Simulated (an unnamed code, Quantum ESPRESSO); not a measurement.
# Equation of state of rock salt GaN

How stiff is rock salt GaN under hydrostatic load? Each row relaxes cell and atoms at a set pressure. The symmetry of the cell is held, so distortions that would lower it, which this phase may prefer, aren't tested. The phase is followed to these pressures whether or not it stays the stable one.

Calculated with the unnamed code, PBEsol, PAW files of the set soft_1, cutoff 600 eV, Fermi–Dirac smearing 0.02 eV, k-mesh 11×11×11, no spin polarisation, no spin-orbit coupling.

Reference cell, relaxed at zero pressure with PBEsol (Fm-3m): a = 2.9841 Å, b = 2.9841 Å, c = 2.9841 Å, α = 60.00°, β = 60.00°, γ = 60.00°.

```csv
atom,x,y,z
Ga,0.0000,0.0000,0.0000
N,0.5000,0.5000,0.5000
```

| V (Å³/atom) | V/V0 | P (GPa) | E − E0 (meV/atom) |
| --- | --- | --- | --- |
| 9.5647 | 1.0181 | −3.999 | 2.2 |
| 9.2037 | 0.9797 | 4.998 | 2.9 |
| 9.0323 | 0.9614 | 9.993 | 10.9 |
| 8.8767 | 0.9449 | 14.984 | 23.0 |
| 8.7337 | 0.9296 | 19.996 | 38.6 |

V0 = 9.3947 Å³ an atom, where the residual pressure P0 is −0.001 GPa. **Question.** Fit the Birch–Murnaghan law and give the pressure and the energy at V = 8.4801 Å³ an atom, a row left out above.

With the Eulerian strain f = ½[(V0/V)^(2/3) − 1] and F = (P − P0)/[3f(1 + 2f)^(5/2)], the third-order law is the line F = B0 + (3/2) B0 (B′ − 4) f.

| f | F (GPa) |
| --- | --- |
| 0.02492 | 236.86 |
| 0.01927 | 235.87 |
| 0.01329 | 234.82 |
| 0.00689 | 233.58 |
| −0.00594 | 231.07 |

A straight line through the 5 rows: the means are 0.01169 for f and 234.44 for F, Σ(Δx)² = 0.0005689 and ΣΔxΔy = 0.107, so the slope is 0.107/0.0005689 = 188.09 and the intercept 234.44 − (188.09)(0.01169) = 232.24.

Hence B0 = 232.2 GPa and B′ = 4 + (188.1)/(1.5 × 232.2) = 4.54. For the withheld volume f = 0.03533, F = 238.89 GPa and P = 30.03 GPa, an extrapolation past the fitted rows. The run itself gives 30.00 GPa, so the estimate misses by 0.03 GPa, more than the largest misfit of the fitted rows (0.01 GPa).

Integrating the same law gives E − E0 = (9/2) B0 V0 f²[1 + (B′ − 4) f] + P0(V0 − V), with 1 GPa Å³ = 6.2415 meV: 78.0 meV an atom. The run itself gives 77.9 meV, so the estimate misses by 0.1 meV, a rounding's worth.

The same fit over all rows at other levels or in other programs gives B0 = 233 GPa with PBEsol (Quantum ESPRESSO, GBRV).

Wall times in the study that this comes from, which may hold more runs than are used here (PBEsol, GaN, 2 atoms, k-mesh 11×11×11), on shared hosts:

| program | run | cutoff | hardware | runs | wall time |
| --- | --- | --- | --- | --- | --- |
| unnamed code | cell relaxation | 600 eV | 4 threads of Arm Neoverse V1 | 1 | 3 s |
| unnamed code | cell relaxation and bands | 600 eV | 4 threads of Arm Neoverse V1 | 7 | 2 to 3.6 s each |

[Logs are printed without paths, hosts, clocks, repeated set-up lines and the standing remarks that a program may print on its own settings, such as how far it seeks lower states.]

[This study's Quantum ESPRESSO runs used version 7.5.]
